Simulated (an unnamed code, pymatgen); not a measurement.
# Powder patterns of Zn2Si3Ni with pymatgen

Aim: the powder lines of Zn2Si3Ni, from the structure by a short script. A made-up structure: cell and coordinates come from a PBE relaxation of a made-up starting structure.

Library: pymatgen 2026.9.24; kinematic powder X-ray diffraction, neutral independent atoms without anomalous dispersion, Lorentz-polarisation factor of an unpolarised beam without monochromator. For the neutron runs: kinematic powder neutron diffraction, constant wavelength, bound coherent scattering lengths of natural elements, Lorentz factor 1/(sin² θ cos θ), nuclear scattering alone.

## Run 1: Cu Kα1 X-rays, λ = 1.54056 Å

File POSCAR:

```
sample
1.0
    4.0876413100     0.0000000000     0.0000000000
   -2.0438206600     3.5400012200     0.0000000000
    0.0000000000     0.0000000000     6.0989847000
Zn Ni Si
2 1 3
Direct
0.33333333 0.66666667 0.78181000
0.33333333 0.66666667 0.21819000
0.66666667 0.33333333 0.00000000
0.00000000 0.00000000 0.50000000
0.00000000 0.00000000 0.00000000
0.66666667 0.33333333 0.50000000
```

Contents of run.py:

```python
from pymatgen.analysis.diffraction.xrd import XRDCalculator
from pymatgen.core import Structure

s = Structure.from_file("POSCAR")
print(s.composition.formula, "|", len(s), "sites | density %.3f g/cm^3" % s.density)
calc = XRDCalculator(wavelength="CuKa1", debye_waller_factors={"Zn": 0.76, "Ni": 0.68, "Si": 1.02})
pat = calc.get_pattern(s, two_theta_range=(10, 70))
print("2theta      d       I   hkl x multiplicity")
for tt, d, i, hkls in zip(pat.x, pat.d_hkls, pat.y, pat.hkls):
    if i >= 0.1:
        print("%7.3f %7.4f %7.2f  " % (tt, d, i) + " ".join("(" + " ".join(map(str, h["hkl"])) + ")x%d" % h["multiplicity"] for h in hkls))
```

```console
$ python run.py
```

```text
Zn2 Si3 Ni1 | 6 sites | density 5.151 g/cm^3
2theta      d       I   hkl x multiplicity
 14.511  6.0990   18.68  (0 0 0 1)x2
 25.135  3.5400   20.28  (1 0 -1 0)x6
 29.143  3.0616    5.78  (1 0 -1 1)x12
 29.262  3.0495    0.37  (0 0 0 2)x2
 38.950  2.3104  100.00  (1 0 -1 2)x12
 44.281  2.0438   65.50  (2 -1 -1 0)x6
 44.530  2.0330    0.47  (0 0 0 3)x2
 46.842  1.9379    5.59  (2 -1 -1 1)x12
 51.594  1.7700    2.72  (2 0 -2 0)x6
 51.816  1.7630   10.07  (1 0 -1 3)x12
 53.891  1.6999    0.92  (2 0 -2 1)x12
 53.963  1.6978    0.21  (2 -1 -1 2)x12
 60.421  1.5308   23.49  (2 0 -2 2)x12
 60.687  1.5247    5.46  (0 0 0 4)x2
 64.608  1.4414    0.82  (2 -1 -1 3)x12
 66.741  1.4004    0.62  (1 0 -1 4)x12
```

It took 2.5 s on 4 threads of AMD EPYC 7B13 (Zen 3) (shared host), peak memory 0.16 GiB.

16 lines are printed; the strongest is 102 at 38.95° (d = 2.310 Å).

## Run 2: neutrons of λ = 1.622 Å

Contents of sample.cif:

```cif
data_sample
_cell_length_a 4.08764
_cell_length_b 4.08764
_cell_length_c 6.09898
_cell_angle_alpha 90.0000
_cell_angle_beta 90.0000
_cell_angle_gamma 120.0000
_space_group_name_H-M_alt 'P-6m2'
_space_group_IT_number 187
loop_
_space_group_symop_operation_xyz
  'x,y,z'
  '-x+y,-x,-z'
  '-y,x-y,z'
  'x,y,-z'
  '-x+y,-x,z'
  '-y,x-y,-z'
  '-y,-x,-z'
  'x,x-y,z'
  '-x+y,y,-z'
  '-y,-x,z'
  'x,x-y,-z'
  '-x+y,y,z'
loop_
_atom_site_label
_atom_site_type_symbol
_atom_site_fract_x
_atom_site_fract_y
_atom_site_fract_z
_atom_site_occupancy
  Zn1 Zn 0.333333 0.666667 0.78181 1
  Ni1 Ni 0.666667 0.333333 0.000000 1
  Si1 Si 0.000000 0.000000 0.500000 1
  Si2 Si 0.000000 0.000000 0.000000 1
  Si3 Si 0.666667 0.333333 0.500000 1
```

run.py:

```python
from pymatgen.analysis.diffraction.neutron import NDCalculator
from pymatgen.io.cif import CifParser

s = CifParser("sample.cif", occupancy_tolerance=1.01).parse_structures(primitive=False)[0]
print(s.composition.formula, "|", len(s), "sites | density %.3f g/cm^3" % s.density)
calc = NDCalculator(wavelength=1.622, debye_waller_factors={"Zn": 0.46, "Ni": 0.42, "Si": 0.59})
pat = calc.get_pattern(s, two_theta_range=(5, 90))
print("two_theta,d_spacing,intensity,reflections")
for tt, d, i, hkls in zip(pat.x, pat.d_hkls, pat.y, pat.hkls):
    if i < 1:
        continue
    print(f"{tt:.3f},{d:.4f},{i:.2f}," + " ".join("(" + " ".join(map(str, h["hkl"])) + ")x%d" % h["multiplicity"] for h in hkls))
```

```console
$ python run.py
```

```text
Zn2 Si3 Ni1 | 6 sites | density 5.151 g/cm^3
two_theta,d_spacing,intensity,reflections
15.283,6.0990,15.97,(0 0 0 1)x2
26.488,3.5400,6.55,(1 0 -1 0)x6
30.721,3.0616,10.09,(1 0 -1 1)x12
30.846,3.0495,8.55,(0 0 0 2)x2
41.099,2.3104,100.00,(1 0 -1 2)x12
46.757,2.0438,90.56,(2 -1 -1 0)x6
49.479,1.9379,10.13,(2 -1 -1 1)x12
54.541,1.7700,1.73,(2 0 -2 0)x6
54.777,1.7630,14.14,(1 0 -1 3)x12
56.992,1.6999,3.29,(2 0 -2 1)x12
57.069,1.6978,16.31,(2 -1 -1 2)x12
63.981,1.5308,45.78,(2 0 -2 2)x12
64.267,1.5247,14.03,(0 0 0 4)x2
70.779,1.4004,3.18,(1 0 -1 4)x12
74.621,1.3380,2.13,(3 -1 -2 0)x12
74.820,1.3349,8.65,(2 0 -2 3)x12
76.712,1.3069,4.21,(3 -1 -2 1)x24
82.891,1.2252,62.68,(3 -1 -2 2)x24
83.150,1.2221,57.68,(2 -1 -1 4)x12
83.344,1.2198,2.60,(0 0 0 5)x2
86.832,1.1800,33.89,(3 0 -3 0)x6
88.859,1.1585,4.23,(3 0 -3 1)x12
89.181,1.1552,2.36,(2 0 -2 4)x12
89.373,1.1533,4.05,(1 0 -1 5)x12
```

Time and hardware: 1.4 s on 4 threads of AMD EPYC 7B13 (Zen 3), on a shared host, peak memory 0.16 GiB.

24 lines are printed; the strongest is 102 at 41.10° (d = 2.310 Å).

**Reading.** The cell of run 1 is hexagonal, P-6m2. In the true structure no condition holds for general hkl: the lattice is primitive. The space group sets no further condition on zones or rows. Absences alone leave P3, P-3, P312, P321, P3m1, P31m, P-31m, P-3m1, P6, P-6, P6/m, P622, P6mm, P-6m2, P-62m and P6/mmm; intensities must choose among them. pymatgen writes hexagonal indices with four numbers and prints one member of each family of equal d, which need not be the member that the centring allows; its multiplicities count absent members too.

[Logs are printed without paths, hosts, clocks, repeated set-up lines and the standing remarks that a program may print on its own settings, such as how far it seeks lower states.]

[A formula made up here can match a known compound.]
